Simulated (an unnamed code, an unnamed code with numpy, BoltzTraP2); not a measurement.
# Band extrema and thermoelectric coefficients of KCuI2 (invented, CuAu-ordered zincblende type), part 3 of 3

Wanted: the gap, valleys, effective masses and constant-relaxation-time transport of KCuI2 (invented, CuAu-ordered zincblende type).

unnamed code; DFT PBE, scalar-relativistic, plane waves, PAW.

So far. Step 6 (Band mesh and path): The path shows an indirect gap of 1.50 eV (valence top between M and Γ, conduction bottom at Γ). The least direct gap is 1.53 eV. Step 9 (Effective masses): The refined gap is 1.505 eV, 4 meV under the value on the ground-state mesh, which misses an extremum. Spin–orbit coupling is left out, and with these heavy atoms it can move the edges and change the masses.

### Step 10. Transport from the interpolated bands

The bands are interpolated by star functions and summed on a fine mesh. With rigid bands and one relaxation time τ, the Seebeck coefficient is free of τ and the conductivities scale with it.

This step: DFT PBE, scalar-relativistic, plane waves, PAW (unnamed code with numpy post-processing).

Numbers from this step:

```
hole density-of-states mass at 300 K     : 8.26 m_e, all valleys
electron density-of-states mass at 300 K : 0.294 m_e, all valleys; rough where light
gap used                                 : 1.505 eV
```

Rigid bands, constant relaxation time; rows that the mesh does not resolve are left out; y agrees with x. Transport, by row, the first 40 of 47 rows:

| T (K) | doping (cm^-3, + holes) | mu - E_VBM (eV) | S x (uV/K) | S z (uV/K) | sigma/tau x (1/(Ω m s)) | sigma/tau z (1/(Ω m s)) | kappa_e/tau x (W/(m K s)) | kappa_e/tau z (W/(m K s)) | S² sigma/tau x (W/(m K² s)) | S² sigma/tau z (W/(m K² s)) | R_H, B along z (cm³/C) | Lorenz number (1e-8 V²/K²) | conductivity mass (m_e) | minority/majority carriers | mean S with tau ~ 1/DOS (uV/K) |
| --- | --- | --- | --- | --- | --- | --- | --- | --- | --- | --- | --- | --- | --- | --- | --- |
| 300 | -1.00e21 | 2.359 | -12.6 | -10.9 | 4.92e19 | 4.47e19 | 3.63e14 | 3.25e14 | 7.83e9 | 5.34e9 | -0.00464 | 2.45 | 0.591 | 1.40e-40 | 4.4 |
| 300 | -3.00e20 | 1.966 | -22.7 | -22.6 | 2.06e19 | 1.87e19 | 1.49e14 | 1.36e14 | 1.06e10 | 9.58e9 | -0.0198 | 2.41 | 0.423 | 1.80e-33 | -7 |
| 300 | -1.00e20 | 1.747 | -43.3 | -44.1 | 8.18e18 | 7.37e18 | 5.77e13 | 5.19e13 | 1.53e10 | 1.43e10 | -0.0617 | 2.35 | 0.356 | 2.70e-29 | -22.6 |
| 300 | -3.00e19 | 1.615 | -88 | -90.1 | 2.72e18 | 2.39e18 | 1.78e13 | 1.57e13 | 2.11e10 | 1.95e10 | -0.208 | 2.18 | 0.324 | 1.40e-26 | -55.2 |
| 300 | -1.00e19 | 1.55 | -153.4 | -155.9 | 9.48e17 | 8.20e17 | 5.71e12 | 4.99e12 | 2.23e10 | 1.99e10 | -0.625 | 2.01 | 0.311 | 5.50e-25 | -109.1 |
| 300 | -3.00e18 | 1.504 | -244.1 | -246.7 | 2.90e17 | 2.49e17 | 1.65e12 | 1.44e12 | 1.73e10 | 1.51e10 | -2.09 | 1.91 | 0.306 | 1.10e-23 | -193.9 |
| 300 | -1.00e18 | 1.471 | -334.7 | -337.3 | 9.74e16 | 8.33e16 | 5.43e11 | 4.72e11 | 1.09e10 | 9.47e9 | -6.26 | 1.87 | 0.304 | 1.10e-22 | -282.3 |
| 300 | -1.00e17 | 1.41 | -531.2 | -533.8 | 9.77e15 | 8.34e15 | 5.39e10 | 4.69e10 | 2.76e9 | 2.38e9 | -62.6 | 1.85 | 0.303 | 1.20e-20 | -477.7 |
| 300 | 1.00e17 | 0.2247 | 948.4 | 906.7 | 1.18e15 | 9.28e13 | 5.34e9 | 3.68e8 | 1.06e9 | 76300000 | 45.7 | 1.5 | 3.45 | 1.20e-20 | 931.6 |
| 300 | 1.00e18 | 0.1652 | 750 | 708.3 | 1.18e16 | 9.28e14 | 5.34e10 | 3.68e9 | 6.64e9 | 4.66e8 | 4.57 | 1.5 | 3.45 | 1.20e-22 | 733.2 |
| 300 | 3.00e18 | 0.1367 | 655.3 | 613.7 | 3.54e16 | 2.78e15 | 1.60e11 | 1.10e10 | 1.52e10 | 1.05e9 | 1.52 | 1.5 | 3.45 | 1.40e-23 | 638.5 |
| 300 | 1.00e19 | 0.1055 | 551.6 | 510 | 1.18e17 | 9.25e15 | 5.34e11 | 3.68e10 | 3.59e10 | 2.41e9 | 0.456 | 1.5 | 3.45 | 1.20e-24 | 534.8 |
| 300 | 3.00e19 | 0.0768 | 457 | 415.7 | 3.54e17 | 2.76e16 | 1.61e12 | 1.11e11 | 7.39e10 | 4.76e9 | 0.151 | 1.51 | 3.45 | 1.40e-25 | 440.3 |
| 300 | 1.00e20 | 0.0446 | 353.5 | 313 | 1.18e18 | 8.99e16 | 5.40e12 | 3.69e11 | 1.47e11 | 8.81e9 | 0.0447 | 1.52 | 3.46 | 1.20e-26 | 337.2 |
| 300 | 3.00e20 | 0.0131 | 259.7 | 221.5 | 3.51e18 | 2.54e17 | 1.65e13 | 1.11e12 | 2.37e11 | 1.25e10 | 0.0143 | 1.57 | 3.49 | 1.20e-27 | 243.8 |
| 300 | 1.00e21 | -0.0297 | 159.1 | 130.1 | 1.15e19 | 7.21e17 | 5.93e13 | 3.72e12 | 2.92e11 | 1.22e10 | 0.0037 | 1.72 | 3.56 | 6.60e-29 | 142.5 |
| 600 | -1.00e21 | 2.348 | -29.9 | -22 | 4.90e19 | 4.38e19 | 7.67e14 | 6.18e14 | 4.39e10 | 2.13e10 | -0.00456 | 2.53 | 0.596 | 2.90e-20 | 12.9 |
| 600 | -3.00e20 | 1.959 | -45.2 | -45.5 | 2.03e19 | 1.85e19 | 2.85e14 | 2.59e14 | 4.15e10 | 3.81e10 | -0.0198 | 2.34 | 0.429 | 1.80e-16 | -14.9 |
| 600 | -1.00e20 | 1.736 | -84 | -85 | 7.98e18 | 7.20e18 | 1.05e14 | 9.41e13 | 5.63e10 | 5.21e10 | -0.0617 | 2.18 | 0.365 | 4.00e-14 | -47.3 |
| 600 | -3.00e19 | 1.594 | -153.6 | -155.7 | 2.61e18 | 2.32e18 | 3.12e13 | 2.78e13 | 6.16e10 | 5.62e10 | -0.208 | 2 | 0.336 | 2.10e-12 | -107.7 |
| 600 | -1.00e19 | 1.51 | -235.1 | -237.8 | 8.99e17 | 7.90e17 | 1.02e13 | 9.04e12 | 4.97e10 | 4.47e10 | -0.625 | 1.9 | 0.327 | 3.10e-11 | -183.4 |
| 600 | -3.00e18 | 1.438 | -333.7 | -336.6 | 2.73e17 | 2.39e17 | 3.03e12 | 2.68e12 | 3.04e10 | 2.71e10 | -2.09 | 1.85 | 0.323 | 4.20e-10 | -279.4 |
| 600 | -1.00e18 | 1.379 | -426.8 | -429.7 | 9.14e16 | 7.98e16 | 1.01e12 | 8.89e11 | 1.66e10 | 1.47e10 | -6.26 | 1.84 | 0.322 | 4.00e-9 | -371.7 |
| 600 | -1.00e17 | 1.258 | -624.5 | -627.5 | 9.15e15 | 7.99e15 | 1.00e11 | 8.87e10 | 3.57e9 | 3.15e9 | -62.6 | 1.84 | 0.321 | 4.10e-7 | -569 |
| 600 | 1.00e17 | 0.4977 | 1016 | 982.2 | 1.09e15 | 6.41e13 | 9.42e9 | 4.48e8 | 1.12e9 | 61800000 | 33.5 | 1.43 | 3.77 | 4.10e-7 | 990.6 |
| 600 | 1.00e18 | 0.3787 | 817.4 | 783.9 | 1.09e16 | 6.41e14 | 9.41e10 | 4.32e9 | 7.28e9 | 3.94e8 | 3.35 | 1.43 | 3.77 | 4.10e-9 | 793.7 |
| 600 | 3.00e18 | 0.3219 | 722.7 | 689.3 | 3.27e16 | 1.92e15 | 2.82e11 | 1.30e10 | 1.71e10 | 9.13e8 | 1.12 | 1.43 | 3.77 | 4.60e-10 | 699.1 |
| 600 | 1.00e19 | 0.2595 | 619 | 585.6 | 1.09e17 | 6.40e15 | 9.41e11 | 4.32e10 | 4.18e10 | 2.19e9 | 0.334 | 1.43 | 3.77 | 4.10e-11 | 595.3 |
| 600 | 3.00e19 | 0.2024 | 524.4 | 491 | 3.27e17 | 1.92e16 | 2.82e12 | 1.29e11 | 8.98e10 | 4.62e9 | 0.111 | 1.43 | 3.77 | 4.50e-12 | 500.7 |
| 600 | 1.00e20 | 0.1392 | 420.7 | 387.6 | 1.09e18 | 6.34e16 | 9.44e12 | 4.31e11 | 1.93e11 | 9.52e9 | 0.0331 | 1.44 | 3.78 | 4.00e-13 | 397 |
| 600 | 3.00e20 | 0.0797 | 326.5 | 294 | 3.25e18 | 1.86e17 | 2.85e13 | 1.28e12 | 3.46e11 | 1.61e10 | 0.0108 | 1.46 | 3.79 | 4.20e-14 | 302.6 |
| 600 | 1.00e21 | 0.0079 | 224.4 | 193.8 | 1.07e19 | 5.78e17 | 9.73e13 | 4.14e12 | 5.37e11 | 2.17e10 | 0.003 | 1.51 | 3.86 | 3.20e-15 | 200.2 |
| 900 | -3.00e20 | 1.946 | -67.9 | -67.7 | 1.99e19 | 1.80e19 | 4.07e14 | 3.62e14 | 9.17e10 | 8.26e10 | -0.0197 | 2.26 | 0.439 | 1.10e-10 | -24.7 |
| 900 | -1.00e20 | 1.717 | -119.5 | -120.5 | 7.71e18 | 6.96e18 | 1.44e14 | 1.29e14 | 1.10e11 | 1.01e11 | -0.0616 | 2.06 | 0.378 | 6.30e-9 | -72.1 |
| 900 | -3.00e19 | 1.558 | -200.8 | -202.8 | 2.49e18 | 2.22e18 | 4.29e13 | 3.83e13 | 1.00e11 | 9.14e10 | -0.208 | 1.91 | 0.352 | 1.60e-7 | -148 |
| 900 | -1.00e19 | 1.452 | -287.8 | -290.1 | 8.51e17 | 7.55e17 | 1.42e13 | 1.26e13 | 7.04e10 | 6.36e10 | -0.625 | 1.85 | 0.344 | 1.90e-6 | -232 |
| 900 | -3.00e18 | 1.351 | -388.6 | -391.1 | 2.58e17 | 2.28e17 | 4.24e12 | 3.77e12 | 3.89e10 | 3.49e10 | -2.09 | 1.83 | 0.341 | 2.40e-5 | -331.6 |
| 900 | -1.00e18 | 1.264 | -482.3 | -484.9 | 8.61e16 | 7.62e16 | 1.42e12 | 1.26e12 | 2.00e10 | 1.79e10 | -6.26 | 1.83 | 0.34 | 2.20e-4 | -425 |
| 900 | -1.00e17 | 1.086 | -673.6 | -680.9 | 8.83e15 | 7.80e15 | 2.27e11 | 1.32e11 | 4.01e9 | 3.61e9 | -61 | 2.55 | 0.339 | 0.021 | -621 |
| 900 | 1.00e17 | 0.7865 | 730.5 | -536.2 | 1.21e15 | 2.16e14 | 6.16e11 | 1.47e11 | 6.44e8 | 62100000 | -51 | 58.3 | 3.29 | 0.021 | -875 |

Mean of the diagonal. Table of Seebeck coefficient by p-type doping:

| p-type doping (cm^-3) | 300 K (μV/K) | 600 K (μV/K) | 900 K (μV/K) |
| --- | --- | --- | --- |
| 1.0e17 | 934 | 1005 | 308 |
| 1.0e18 | 736 | 806 | 816 |
| 3.0e18 | 641 | 712 | 743 |
| 1.0e19 | 538 | 608 | 642 |
| 3.0e19 | 443 | 513 | 547 |
| 1.0e20 | 340 | 410 | 444 |
| 3.0e20 | 247 | 316 | 349 |
| 1.0e21 | 150 | 214 | 246 |

The density of states has structure finer than the step of the table below, so its rows give means over 0.1 eV, whole bins alone (the curve runs from -1.5 to 3 eV). Peaks (eV: height): -1.00: 31.8, -0.80: 13.9, -0.60: 15.4, -0.24: 10.8.

Density of states against energy, zero at the valence-band maximum; means over each step:

energy (eV), density of states (states/eV/cell) and a bar:
```
     -1.1        0.0 
     -1.0       16.6 ##############################
     -0.9       12.3 ######################
     -0.8       10.4 ###################
     -0.7        7.6 ##############
     -0.6       12.8 #######################
     -0.5        7.3 #############
     -0.4        6.5 ############
     -0.3        8.2 ###############
     -0.2        9.8 ##################
     -0.1        6.2 ###########
      0.0        2.2 ####
      0.1        0.0 
      0.2        0.0 
      0.3        0.0 
      0.4        0.0 
      0.5        0.0 
      0.6        0.0 
      0.7        0.0 
      0.8        0.0 
      0.9        0.0 
      1.0        0.0 
      1.1        0.0 
      1.2        0.0 
      1.3        0.0 
      1.4        0.0 
      1.5        0.0 
      1.6        0.1 
      1.7        0.1 
      1.8        0.1 
      1.9        0.2 
      2.0        0.2 
      2.1        0.3 
      2.2        0.3 #
      2.3        0.4 #
      2.4        0.5 #
      2.5        0.8 ##
      2.6        1.5 ###
      2.7        1.6 ###
      2.8        1.4 ###
      2.9        1.3 ##
```

Settings: bands on 12×12×8 points, 924 star functions (5 a point), sums on 72×72×48; no shift of the gap.

The thermal density-of-states mass of electrons, 0.29 mₑ, agrees with 0.29 mₑ from the curvature and the valley count.

### Step 11. The same bands in BoltzTraP2

A public code on the same bands checks the own sums.

This step: DFT PBE, scalar-relativistic, plane waves, PAW; rigid bands, constant relaxation time (BoltzTraP2 26.3.1).

On the command line:

```bash
$ btp2 -vv -n 2 interpolate -m 5 -e -0.1 -E 0.1 boltztrap.boltztrap
$ btp2 -vv -n 2 integrate interpolation.bt2 250:800:250
```

Numbers of over 12 decimals in the logs are rounded to 6 here.

The log of the run:

```text
[... loader messages cut ...]
INFO    │ successfully loaded a VASP calculation
INFO    │ Fermi energy: 0.178946
INFO    │ Number of independent second-order linear response tensors: 2
INFO    │ Nvalence (before BANDANA) = 62.0
INFO    │ BANDANA output
INFO    │ 24 0.060198 0.084596 True
INFO    │ 25 0.078069 0.086885 True
INFO    │ 26 0.113783 0.117946 True
INFO    │ 27 0.115361 0.127342 True
INFO    │ 28 0.115361 0.149611 True
INFO    │ 29 0.126217 0.151225 True
INFO    │ 30 0.128521 0.151225 True
INFO    │ 31 0.206665 0.302047 True
INFO    │ 32 0.266980 0.311045 True
INFO    │ Nvalence (after BANDANA chops off low and high lying bands) = 14.0
INFO    │ there are 140 irreducible k points in the input
INFO    │ 700 irreducible k points have been requested
INFO    │ 16 unique rotations
INFO    │ 11200 total k points in the sphere
INFO    │ 872 irreducible k points have been generated
INFO    │ the interpolation took 0.0432 s
INFO    │ about to save the results to <dir>
INFO    │ saving the results took 0.0299 s
INFO    │ successfully loaded a BT2 calculation
INFO    │ Fermi energy: 0.178946
INFO    │ sucessfully loaded interpolation.bt2
INFO    │ rebuilding the bands took 0.108 s
INFO    │ computing the DOS took 0.0397 s
INFO    │ smoothing the DOS took 0.000368 s
INFO    │ Temperatures: [250. 500. 750.]
INFO    │ Fermi level from DFT: 0.178946
INFO    │ Refined Fermi level: 0.178961
INFO    │ Intrinsic chemical potential for each T: [0.1789611 0.1789611 0.1789611]
INFO    │ Chemical potentials: [0.08167082 0.08206631 0.0824618  0.08285729 0.08325278 0.08364826
INFO    │  ...
INFO    │ computing the FD moments took 0.0765 s
INFO    │ trace output file: interpolation.trace
INFO    │ conductivity/seebeck output file: interpolation.condtens
INFO    │ Hall coefficient output file: interpolation.halltens
INFO    │ JSON output file: interpolation.btj
```

Elapsed: 2 s, on 2 threads of AMD EPYC 9R45, shared host; peak memory 0.95 GiB.

Resolved: 1.6 or more steps of the interpolation mesh to the thermal or Fermi wavevector, and some 400 points in the thermal shell; interpolated between the rows of .condtens and .halltens to the stated doping; y agrees with x. Transport, by row:

| T (K) | doping (cm^-3, + holes) | mu - E_VBM (eV) | S x (uV/K) | S z (uV/K) | sigma/tau x (1/(Ω m s)) | sigma/tau z (1/(Ω m s)) | kappa_e/tau x (W/(m K s)) | kappa_e/tau z (W/(m K s)) | R_H xyz, B along z (cm³/C) | resolved by the mesh |
| --- | --- | --- | --- | --- | --- | --- | --- | --- | --- | --- |
| 250 | -1.00e21 | 2.36 | -18.7 | -3.3 | 4.86e19 | 4.72e19 | 3.01e14 | 2.56e14 | -0.00481 | yes |
| 250 | -3.00e20 | 1.967 | -25.2 | -33.7 | 2.14e19 | 1.98e19 | 1.21e14 | 1.03e14 | -0.0197 | no |
| 250 | -1.00e20 | 1.747 | -35.5 | -31.2 | 7.77e18 | 7.01e18 | 5.17e13 | 4.66e13 | -0.0651 | no |
| 250 | -3.00e19 | 1.614 | -62.4 | -64.9 | 2.81e18 | 2.42e18 | 1.40e13 | 1.25e13 | -0.202 | no |
| 250 | -1.00e19 | 1.551 | -132.7 | -138.1 | 9.40e17 | 7.82e17 | 5.14e12 | 4.33e12 | -0.636 | no |
| 250 | -1.00e18 | 1.481 | -309.1 | -313 | 1.03e17 | 8.39e16 | 4.41e11 | 3.75e11 | -5.96 | no |
| 250 | 1.00e18 | 0.1322 | 733 | 686.5 | 1.19e16 | 1.04e15 | 4.49e10 | 3.29e9 | 5.01 | yes |
| 250 | 1.00e19 | 0.0824 | 534.7 | 488.3 | 1.19e17 | 1.04e16 | 4.52e11 | 3.30e10 | 0.5 | yes |
| 250 | 3.00e19 | 0.0584 | 440.2 | 393.9 | 3.57e17 | 3.09e16 | 1.36e12 | 9.91e10 | 0.166 | yes |
| 250 | 1.00e20 | 0.0314 | 336.9 | 291.2 | 1.19e18 | 1.00e17 | 4.56e12 | 3.32e11 | 0.0488 | yes |
| 250 | 3.00e20 | 0.0044 | 243.5 | 200.1 | 3.54e18 | 2.78e17 | 1.40e13 | 1.01e12 | 0.0154 | yes |
| 250 | 1.00e21 | -0.0336 | 143.3 | 112 | 1.16e19 | 7.49e17 | 5.06e13 | 3.39e12 | 0.00388 | yes |
| 500 | -1.00e21 | 2.353 | -24.3 | -18.4 | 4.89e19 | 4.45e19 | 6.27e14 | 5.21e14 | -0.00462 | yes |
| 500 | -3.00e20 | 1.961 | -38.4 | -38.8 | 2.06e19 | 1.87e19 | 2.40e14 | 2.17e14 | -0.0196 | no |
| 500 | -1.00e20 | 1.74 | -71.3 | -71.1 | 7.99e18 | 7.20e18 | 9.04e13 | 8.21e13 | -0.0622 | no |
| 500 | -3.00e19 | 1.601 | -131.7 | -136.2 | 2.61e18 | 2.30e18 | 2.72e13 | 2.39e13 | -0.211 | no |
| 500 | -1.00e19 | 1.523 | -209.5 | -215.1 | 9.13e17 | 7.83e17 | 8.76e12 | 7.63e12 | -0.627 | no |
| 500 | -1.00e18 | 1.41 | -398.9 | -404.8 | 9.40e16 | 7.94e16 | 8.56e11 | 7.44e11 | -6.22 | no |
| 500 | 1.00e18 | 0.3051 | 799.7 | 765.3 | 1.12e16 | 7.11e14 | 8.29e10 | 4.44e9 | 3.68 | yes |
| 500 | 1.00e19 | 0.2058 | 601.4 | 566.9 | 1.12e17 | 7.10e15 | 8.33e11 | 4.45e10 | 0.368 | yes |
| 500 | 3.00e19 | 0.1582 | 506.7 | 472.4 | 3.36e17 | 2.12e16 | 2.50e12 | 1.33e11 | 0.122 | yes |
| 500 | 1.00e20 | 0.1053 | 403.1 | 369.3 | 1.12e18 | 7.01e16 | 8.37e12 | 4.44e11 | 0.0363 | yes |
| 500 | 3.00e20 | 0.0551 | 308.9 | 276.3 | 3.34e18 | 2.04e17 | 2.54e13 | 1.33e12 | 0.0118 | yes |
| 500 | 1.00e21 | -0.007 | 207.2 | 178.3 | 1.10e19 | 6.24e17 | 8.79e13 | 4.32e12 | 0.00325 | yes |
| 750 | -1.00e21 | 2.339 | -40 | -27.3 | 4.89e19 | 4.31e19 | 9.80e14 | 7.34e14 | -0.00449 | yes |
| 750 | -3.00e20 | 1.953 | -56.4 | -56.2 | 2.02e19 | 1.83e19 | 3.45e14 | 3.12e14 | -0.0196 | yes |
| 750 | -1.00e20 | 1.727 | -103.1 | -103.8 | 7.81e18 | 7.06e18 | 1.25e14 | 1.12e14 | -0.062 | no |
| 750 | -3.00e19 | 1.576 | -177.8 | -181.3 | 2.53e18 | 2.24e18 | 3.76e13 | 3.31e13 | -0.21 | no |
| 750 | -1.00e19 | 1.481 | -261.7 | -266.3 | 8.69e17 | 7.61e17 | 1.24e13 | 1.08e13 | -0.63 | yes |
| 750 | -1.00e18 | 1.321 | -454.8 | -460 | 8.85e16 | 7.68e16 | 1.22e12 | 1.07e12 | -6.28 | yes |
| 750 | 1.00e18 | 0.4925 | 837.6 | 801.8 | 1.04e16 | 5.64e14 | 1.04e11 | 4.49e9 | 2.96 | yes |
| 750 | 1.00e19 | 0.3436 | 639.3 | 603.9 | 1.04e17 | 5.63e15 | 1.04e12 | 3.98e10 | 0.296 | yes |
| 750 | 3.00e19 | 0.2723 | 544.7 | 509.3 | 3.13e17 | 1.69e16 | 3.11e12 | 1.19e11 | 0.0985 | yes |
| 750 | 1.00e20 | 0.1936 | 441 | 405.7 | 1.04e18 | 5.59e16 | 1.04e13 | 3.96e11 | 0.0293 | yes |
| 750 | 3.00e20 | 0.1201 | 346.6 | 311.6 | 3.11e18 | 1.65e17 | 3.12e13 | 1.18e12 | 0.00958 | yes |
| 750 | 1.00e21 | 0.0333 | 243.9 | 209.3 | 1.02e19 | 5.17e17 | 1.05e14 | 3.78e12 | 0.00268 | yes |

### Step 12. Outcome

```
gap                                                      : 1.505 eV, indirect
valence-band maximum                                     : Γ–M at 0.13
conduction-band minimum                                  : Γ
electron masses (mₑ)                                     : 0.272, 0.272, 0.318
hole masses (mₑ)                                         : 1.33, 1.61, 3.54
hole valleys                                             : 4
Seebeck coefficient at 300 K, n-type 1e19 cm⁻³ (x, y, z) : -153, -153, -156 µV/K
Seebeck coefficient at 300 K, p-type 1e19 cm⁻³ (x, y, z) : 552, 552, 510 µV/K
```

KCuI2 (invented, CuAu-ordered zincblende type) has an indirect gap of 1.50 eV at this level, from Γ–M at 0.13 to Γ, with conductivity masses of 0.28 mₑ (from the curvature) for electrons and 1.8 mₑ for holes. At 1e20 cm⁻³ and 300 K the power factor over τ is larger for holes, by a factor of 6.7; equal relaxation times are assumed, which favours heavy bands. Between 1e17 and 1e18 cm⁻³ the Seebeck coefficient of holes falls by 198 µV/K, the (k/e) ln 10 = 198 µV/K a decade of a non-degenerate gas. At 300 K and 1e18 cm⁻³ the holes give a Lorenz number of 1.50e-8 V²/K², against 1.86e-8 for one parabolic band: bands that are flat along one direction or narrow against kT pull it down (1.49e-8 in two dimensions). Semilocal functionals usually give gaps that are too small, and light masses that are too light along with them. Spin–orbit coupling is left out, which can shift and split bands of the heavier elements. The structure was built on a prototype and is not known to exist; its stability against other structures was not tested.

[Launcher and loader lines and one remark on files are left out of these logs.]

[Logs are printed without paths, hosts, clocks, repeated set-up lines and the standing remarks that a program may print on its own settings, such as how far it seeks lower states.]

[Hosts, paths, dates, database ids (printed as entryN), source tags and the programs' standing remarks are cut or masked in the printed files.]
